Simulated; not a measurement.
# Simulated STM of Pt(322), part 3 of 3

Aim: Tersoff-Hamann images and vacuum spectra of Pt(322).

Plane-wave DFT, PBE-D3(BJ), built-in PAW (the session's first sound run).

So far, work function, upper face (eV): step 2 (relaxation) 5.59.

### Step 3. Band densities for the images (continued)

Level of this step: plane-wave DFT, PBE-D3(BJ), built-in PAW; Tersoff-Hamann images.

Band density in the cb plane at fractional x = 0.500, with atoms of Pt within 0.2 Å of it.

Ten steps, logarithmic in the rise over the least value, from '0' (0.00 Å⁻³) to '9' (0.19 Å⁻³), each cell a mean:
```
00000246899973022211368875212111100000000000
00000135789862122212689997311111110000000000
00000123566531011112689987312222210000000000
00000011222110012232368864211222111000000000
00000001111111135776334431000122221000000000
00000001122221368998621111013566542100000000
00000001111111379999731221037888864210000000
00000000011122247987521121048998874210000000
00000000023566524554200111125777753210000000
00000000136889741111100124442355432100000000
00000011236898751122210357875322111000000000
00011233235898741122211478986421000000000000
00123566533555320011111468987421000000000000
00135788874111100012443257865310000000000000
01246899996112110247886323321100000000000000
00235789985112211479998621111110000000000000
00123456642011111479998621222110000000000000
00011222110001233247886311221110000000000000
00001122221124677523442100111111000000000000
00001122222147899841111101345542100000000000
00000111221158999851122103678875310000000000
00000011111137898631122104899886310000000000
00000112466523554210111103788875310000000000
00000135789852111100124431356542100000000000
```
Columns run along c (16.0 Å, from fractional 0.23 to 0.86 of the cell), rows up along b (11.4 Å). Atoms in or near the plane, at fractional coordinates: Pt at (0.33, 0.38), Pt at (0.37, 0.97), Pt at (0.41, 0.56), Pt at (0.45, 0.15), Pt at (0.48, 0.73), Pt at (0.52, 0.32), Pt at (0.56, 0.91), Pt at (0.60, 0.49), Pt at (0.63, 0.09), Pt at (0.66, 0.69).

Band density in the cb plane at fractional x = 0.500, with atoms of Pt within 0.2 Å of it.

Ten steps, logarithmic in the rise over the least value, from '0' (0.00 Å⁻³) to '9' (0.63 Å⁻³), each cell a mean:
```
00001247999973012211367874222111100000000000
00000246888862122211589986311111110000000000
00000124555531011101589986312222210000000000
00000011222110012222367774211222211000000000
00000001111111135665334432001122221000000000
00000001122221258887521111014666542100000000
00000001111111268888621121037998864200000000
00000000111122246887411221147999864210000000
00000000124566433453200111125778753200000000
00000001247888742111100123432355532100000000
00000112357899862122211367875333211000000000
00012233335788751122211589987532100000000000
00123566532455320111111478998531000000000000
00135788874112110012332357765421000000000000
00246899996112211246775323322110000000000000
00135788985112211368887521111110000000000000
00123456652011111368888521222211000000000000
00011222110011232246776311221111000000000000
00001122221124677522332100111111000000000000
00001122221147899741111101345543210000000000
00000111211147999741122103688875310000000000
00000111111136888631122115899986420000000000
00000123455532454310111104798875310000000000
00000135788862111100123432466543110000000000
```
Columns run along c (16.0 Å, from fractional 0.23 to 0.86 of the cell), rows up along b (11.4 Å). Atoms in or near the plane, at fractional coordinates: Pt at (0.33, 0.38), Pt at (0.37, 0.97), Pt at (0.41, 0.56), Pt at (0.45, 0.15), Pt at (0.48, 0.73), Pt at (0.52, 0.32), Pt at (0.56, 0.91), Pt at (0.60, 0.49), Pt at (0.63, 0.09), Pt at (0.66, 0.69).

Band density in the cb plane at fractional x = 0.500, with atoms of Pt within 0.2 Å of it.

Ten steps, logarithmic in the rise over the least value, from '0' (0.0 Å⁻³) to '9' (1.2 Å⁻³), each cell a mean:
```
00001247999974112211467774222222110000000000
00000246888863122212588886312222210000000000
00000124565531112111578886322232211000000000
00000012222221012222367774212222211000000000
00000011222221135664333432101223321000000000
00000001222222257887521111025776542100000000
00000001222221257888521222147998864200000000
00000001122222246787421222148999864210000000
00000001134566433454211111126889863200000000
00000001247888742111100133433456542100000000
00000112357899862122211467875433221000000000
00011233335788751122212589987532100000000000
00123566532455420112111478998531000000000000
00135798874112110012332357776421000000000000
00136899996212211246775323332211000000000000
00135789985212221368887521122211000000000000
00123456753112111368887521222221000000000000
00011222211012222246776311222221000000000000
00001222221125666423332101222221100000000000
00001223322147888731111112345553210000000000
00001122221147898741122114788875310000000000
00000112222236788631222115899986320000000000
00000123455532444310111114798875310000000000
00000236888863111100123322466543210000000000
```
Columns run along c (16.0 Å, from fractional 0.23 to 0.86 of the cell), rows up along b (11.4 Å). Atoms in or near the plane, at fractional coordinates: Pt at (0.33, 0.38), Pt at (0.37, 0.97), Pt at (0.41, 0.56), Pt at (0.45, 0.15), Pt at (0.48, 0.73), Pt at (0.52, 0.32), Pt at (0.56, 0.91), Pt at (0.60, 0.49), Pt at (0.63, 0.09), Pt at (0.66, 0.69).

By hand: a state at energy E under a flat barrier decays with κ = 0.512 √(barrier in eV) Å⁻¹. For the window at +0.2 V the mean barrier is 5.60 − (+0.10) = 5.50 eV, so κ = 1.20 Å⁻¹ for states at the zone centre; the fit gives 1.26 Å⁻¹. It is larger, as for states with momentum along the surface, which decay faster.

Over the biases and setpoints the corrugation runs from 1.2 to 1.5 Å.

### Step 4. Varying the input

A run with a changed input: it repeats the earlier run that gave the images with kpoints.mp_grid.grid from [22, 6, 1] to [6, 2, 1]; its output block differs too.

input.yaml reads:

```yaml
crystal:
  lattice:
    - [2.77185858, 0.0, 0.0]
    - [0.0, 11.42866571, 0.0]
    - [0.0, 0.0, 25.5566568513]
  atoms:
    - { symbol: Pt, position: [0.5, 0.38235294, 0.3325943628] }
    - { symbol: Pt, position: [0.0, 0.17647059, 0.3511949891] }
    - { symbol: Pt, position: [0.5, 0.97058824, 0.3697956155] }
    - { symbol: Pt, position: [0.0, 0.76470588, 0.3883962418] }
    - { symbol: Pt, position: [0.5, 0.55882353, 0.4069968682] }
    - { symbol: Pt, position: [0.0, 0.35294118, 0.4255974946] }
    - { symbol: Pt, position: [0.5, 0.1470976833, 0.4459300515] }
    - { symbol: Pt, position: [0.0, 0.9394288899, 0.4641721202] }
    - { symbol: Pt, position: [0.5, 0.7295182509, 0.4820509526] }
    - { symbol: Pt, position: [0.0, 0.5233761662, 0.5027630278] }
    - { symbol: Pt, position: [0.5, 0.323255393, 0.5210751596] }
    - { symbol: Pt, position: [0.0, 0.1166656558, 0.5384727886] }
    - { symbol: Pt, position: [0.5, 0.9091259517, 0.5559753502] }
    - { symbol: Pt, position: [0.0, 0.6993005304, 0.5735039952] }
    - { symbol: Pt, position: [0.5, 0.4943597678, 0.6026025176] }
    - { symbol: Pt, position: [0.0, 0.2921846929, 0.6160332998] }
    - { symbol: Pt, position: [0.5, 0.0903631009, 0.633259665] }
    - { symbol: Pt, position: [0.0, 0.8898047774, 0.6502010569] }
    - { symbol: Pt, position: [0.5, 0.6878691395, 0.6641870129] }
kpoints:
  mp_grid: { grid: [6, 2, 1] }
hamiltonian:
  xc: pbe
  dispersion: d3bj
scf:
  occupations: { method: fermi_dirac, width: 0.05 }
  convergence: { dr2_threshold: 1.0e-09 }
  n_extra_bands: 36
efield:
  axis: 3
  dipole_correction: true
  ramp_position: 0.97
  ramp_width: 0.06
output:
  band_densities: [{ e_range: [-0.7, 0] }, { e_range: [0, 0.7] }]
  write_potential: true
  write_density: true
  volumetric_format: npy
```

The run is started by

```console
$ dft run input.yaml --threads 4 --pin off --max-ram 12288MiB --backend cpu --events-out ev --progress --plain --runs-dir out
```

Numbers of over 12 decimals in the logs are rounded to 6 here.

The program printed:

```text
[...]
Crystal: 19 atoms, lattice volume = 809.600 Å³
Basis set: ecut = 420 eV, 15903 PW (Γ)
Bands: 207, of which v1, the nominal top of the filled ones, is band 171 counted from 1 (170 counted from 0)
Symmetry: 2 space group operations
[...]
k-points: 8 of 12
[...]
SCF iter   1: F=—  HF=-237942.161366 eV  |F-HF|=—  |Δ(HF+E_count)|=         —  Δρ=7.56e-3  dr2=2.69e0  ethr=1.77e-3  p=-0.013 e·Å  D=-2.96e-3 V/Å  ΔV_dip=0.08 eV  dr2_dipole=9.85e-2  V_vac-E_F(+/−)=5.24/5.16 eV  ⟨swp⟩=7.5  Hψ=6657  notcnv=0  defer=117
[...]
SCF iter  16: F=-237942.096983 eV  HF=-237942.096983 eV  |F-HF|=0.00e0  |Δ(HF+E_count)|=  3.20e-10  Δρ=1.05e-7  dr2=2.23e-10  ethr=1.00e-12  p=-0.005 e·Å  D=-1.16e-3 V/Å  ΔV_dip=0.03 eV  dr2_dipole=1.03e-11  V_vac-E_F(+/−)=5.62/5.59 eV  ⟨swp⟩=13.9  Hψ=5603  notcnv=0
SCF 1 converged in 16 iterations: F = -237942.096983 eV  dr2 = 2.23e-10
[...]
SCF converged after 16 iterations
Free energy (F): -237942.096983 eV
[...]
Internal energy: -237941.809338 eV  (E = F + TS)
E sigma→0 (E₀):  -237941.953161 eV
Entropy (-TS):   -0.287645 eV (-15.139 meV/atom)
Fermi energy:    4.603549 eV
Dipole field:    D = -0.001154 V/Å  (p = -0.005163 e·Å, saw-weighted, corrected)
Work function:   Φ+ = 5.6158 eV   Φ− = 5.5864 eV
[...]
--- Band table (eV; the first three rows and the last of 8) ---
  k-point 0: bands = [... 167 lower, 4.1683, 4.1685, 4.2905, 4.3784, 4.4679, 4.5658, 4.6076, 4.6232, ... 32 higher]
  k-point 1: bands = [... 167 lower, 4.2049, 4.2340, 4.3048, 4.4191, 4.4482, 4.4559, 4.5174, 4.6488, ... 32 higher]
  k-point 2: bands = [... 167 lower, 4.1133, 4.1411, 4.3162, 4.3523, 4.4248, 4.4400, 4.5230, 4.6208, ... 32 higher]
  k-point 7: bands = [... 167 lower, 4.9653, 5.0938, 5.1916, 5.2913, 6.4152, 6.4437, 6.4477, 6.4945, ... 32 higher]
--- Band densities, each state counted as filled ---
  window                                       electrons  max residual (eV)  cut levels
  e_range: [-0.7, 0]                           22.333333             2.7e-6           0
  e_range: [0, 0.7]                            13.666667             2.6e-4           0
```

It took 42 s on 4 threads of AMD EPYC 9R14 (Zen 4), shared host; peak memory 3.6 GiB; 2.7 min of CPU time.

| quantity | this run | earlier run | difference |
| --- | --- | --- | --- |
| work function, upper face (eV) | 5.616 | 5.595 | 0.021 |
| work function, lower face (eV) | 5.586 | 5.564 | 0.022 |
| dipole along the normal (e·Å) | -0.005163 | -0.005404 | 2.4e-4 |
| decay constant at -0.7 V (Å⁻¹) | 1.314 | 1.312 | 0.0020 |
| decay constant at +0.7 V (Å⁻¹) | 1.214 | 1.232 | -0.018 |

What moves beyond 0.01 in its unit (for the dipole 0.5 % and 5e-5 e·Å): dipole along the normal (+0.000241 e·Å), work function, lower face (+0.0222 eV), work function, upper face (+0.0208 eV) and decay constant at +0.7 V (-0.018 Å⁻¹).

The change shows in the results, which are not taken further.

### Step 5. The same run with other settings

This step: plane-wave DFT, PBE-D3(BJ), built-in PAW; Tersoff-Hamann images, but for the change named below.

Another changed input: it repeats the earlier run that gave the images with scf.occupations.method from fermi_dirac to cold, scf.occupations.width from 0.05 to 0.001 and hamiltonian.xc from pbe to lda; its output block differs too.

input.yaml, as its differences from that of step 4:

```diff
@@ -26,8 +26,8 @@
 kpoints:
-  mp_grid: { grid: [6, 2, 1] }
+  mp_grid: { grid: [22, 6, 1] }
 hamiltonian:
-  xc: pbe
+  xc: lda
   dispersion: d3bj
 scf:
-  occupations: { method: fermi_dirac, width: 0.05 }
+  occupations: { method: cold, width: 0.001 }
   convergence: { dr2_threshold: 1.0e-09 }
```

The program printed:

```text
Warning: the engine holds no damping parameters fitted to this dispersion correction and functional, so the run takes those fitted to pbe (hamiltonian.dispersion, under Limitations)
[...]
Crystal: 19 atoms, lattice volume = 809.600 Å³
Basis set: ecut = 420 eV, 15903 PW (Γ)
Bands: 207, of which v1, the nominal top of the filled ones, is band 171 counted from 1 (170 counted from 0)
Symmetry: 2 space group operations
[...]
k-points: 48 of 132 (time reversal used)
[...]
SCF iter   1: F=—  HF=-232656.440448 eV  |F-HF|=—  |Δ(HF+E_count)|=         —  Δρ=7.88e-3  dr2=2.24e0  ethr=1.77e-3  p=-0.013 e·Å  D=-2.96e-3 V/Å  ΔV_dip=0.08 eV  dr2_dipole=7.51e-2  V_vac-E_F(+/−)=5.55/5.47 eV  ⟨swp⟩=8.2  Hψ=40511  notcnv=0  defer=773
[...]
SCF iter  33: F=-232656.347611 eV  HF=-232656.347611 eV  |F-HF|=3.20e-10  |Δ(HF+E_count)|=  8.73e-11  S|Δr|=    0.00e0  Δρ=1.71e-7  dr2=7.59e-10  ethr=1.00e-12  p=-0.005 e·Å  D=-1.13e-3 V/Å  ΔV_dip=0.03 eV  dr2_dipole=2.90e-11  V_vac-E_F(+/−)=5.99/5.96 eV  ⟨swp⟩=14.6  Hψ=32170  notcnv=0
SCF 1 converged in 33 iterations: F = -232656.347611 eV  dr2 = 7.59e-10
[...]
SCF converged after 33 iterations
Stability not checked: this state was not tested for a lower state beside it, because cold or Methfessel-Paxton smearing, or corrected tetrahedra, fill the levels in a way that the test cannot read (fill_not_monotonic; see scf.lower_state_search)
Free energy (F): -232656.347611 eV
[...]
Internal energy: -232656.347596 eV  (E = F + TS)
E sigma→0 (E₀):  -232656.347606 eV
Entropy (-TS):   -0.000015 eV (-0.001 meV/atom)
Fermi energy:    4.237312 eV
Step filling:    the computed levels leave a gap of 0.0001 eV = 0.1 smearing widths at the electron count; against every level under it full and every level over it empty, smearing changes F+E_penalty+E_count by -0.010 meV and its σ→0 estimate by -5.15e-3 meV
Dipole field:    D = -0.001136 V/Å  (p = -0.005084 e·Å, saw-weighted, corrected)
Work function:   Φ+ = 5.9870 eV   Φ− = 5.9580 eV
[...]
--- Band table (eV; the first three rows and the last of 48) ---
  k-point 0: bands = [... 167 lower, 3.7916, 3.7968, 3.9215, 3.9998, 4.1052, 4.1935, 4.2431, 4.2593, ... 32 higher]
  k-point 1: bands = [... 167 lower, 3.8295, 3.8739, 4.0174, 4.0301, 4.0857, 4.1712, 4.1999, 4.2735, ... 32 higher]
  k-point 2: bands = [... 167 lower, 3.8865, 3.9143, 3.9920, 4.0233, 4.1328, 4.1551, 4.2076, 4.2530, ... 32 higher]
  k-point 47: bands = [... 167 lower, 4.5845, 4.7100, 4.7956, 4.8955, 6.0138, 6.0477, 6.0615, 6.1000, ... 32 higher]
--- Band densities, each state counted as filled ---
  window                                       electrons  max residual (eV)  cut levels
  e_range: [-0.7, 0]                           23.636364             3.6e-6           0
  e_range: [0, 0.7]                            13.727273             2.4e-4           0
```

Run time: 7.3 min. Hardware: 4 threads; peak memory 8.8 GiB; 29 min of CPU time.

Numbers from this step:

* work function, upper face: 5.987 eV
* work function, lower face: 5.958 eV
* dipole along the normal: -0.005084 e·Å
* decay constant at -0.7 V: 1.363 Å⁻¹
* decay constant at +0.7 V: 1.286 Å⁻¹
* step between the vacuum levels: 0.02904 eV

| quantity | this run | earlier run | difference |
| --- | --- | --- | --- |
| work function, upper face (eV) | 5.987 | 5.595 | 0.39 |
| work function, lower face (eV) | 5.958 | 5.564 | 0.39 |
| dipole along the normal (e·Å) | -0.005084 | -0.005404 | 3.2e-4 |
| decay constant at -0.7 V (Å⁻¹) | 1.363 | 1.312 | 0.051 |
| decay constant at +0.7 V (Å⁻¹) | 1.286 | 1.232 | 0.054 |

What moves beyond 0.01 in its unit (for the dipole 0.5 % and 5e-5 e·Å): work function, lower face (+0.394 eV), work function, upper face (+0.392 eV), dipole along the normal (+0.000321 e·Å), decay constant at +0.7 V (+0.0542 Å⁻¹) and decay constant at -0.7 V (+0.051 Å⁻¹).

### Step 6. Results

| Quantity | Value |
| --- | --- |
| work function | 5.60 eV |
| filled states, sample bias -0.2 V, setpoint the mean density at 4 Å | corrugation 1.5 Å, highest over Pt |
| filled states, sample bias -0.7 V, setpoint the mean density at 4 Å | corrugation 1.4 Å, highest over Pt |
| filled states, sample bias -1.5 V, setpoint the mean density at 4 Å | corrugation 1.3 Å, highest over Pt |
| empty states, sample bias +0.2 V, setpoint the mean density at 4 Å | corrugation 1.4 Å, highest over Pt |
| empty states, sample bias +0.7 V, setpoint the mean density at 4 Å | corrugation 1.2 Å, highest over Pt |
| empty states, sample bias +1.5 V, setpoint the mean density at 4 Å | corrugation 1.3 Å, highest over Pt |

The bright spots lie over Pt in the filled states and over Pt in the empty states, with corrugations from 1.2 to 1.5 Å. Between 3 and 5 Å the density falls as exp(−2κz) with κ from 1.15 to 1.35 Å⁻¹, so the current drops by a factor of 10.0 to 15 per ångström. On this stepped face the corrugation is mostly the profile of the step. The Tersoff-Hamann model takes an s-wave tip and leaves out forces between tip and sample. Images nearer than 3 Å are at the edge of what it can describe. The in-plane cell was held at the value typed in, not relaxed. Spin-orbit coupling is left out, which matters for the bands of elements this heavy.

[Logs are printed without paths, hosts, clocks, repeated set-up lines and the standing remarks that a program may print on its own settings, such as how far it seeks lower states.]

[Hosts, paths, dates, database ids (printed as entryN), source tags and the programs' standing remarks are cut or masked in the printed files.]
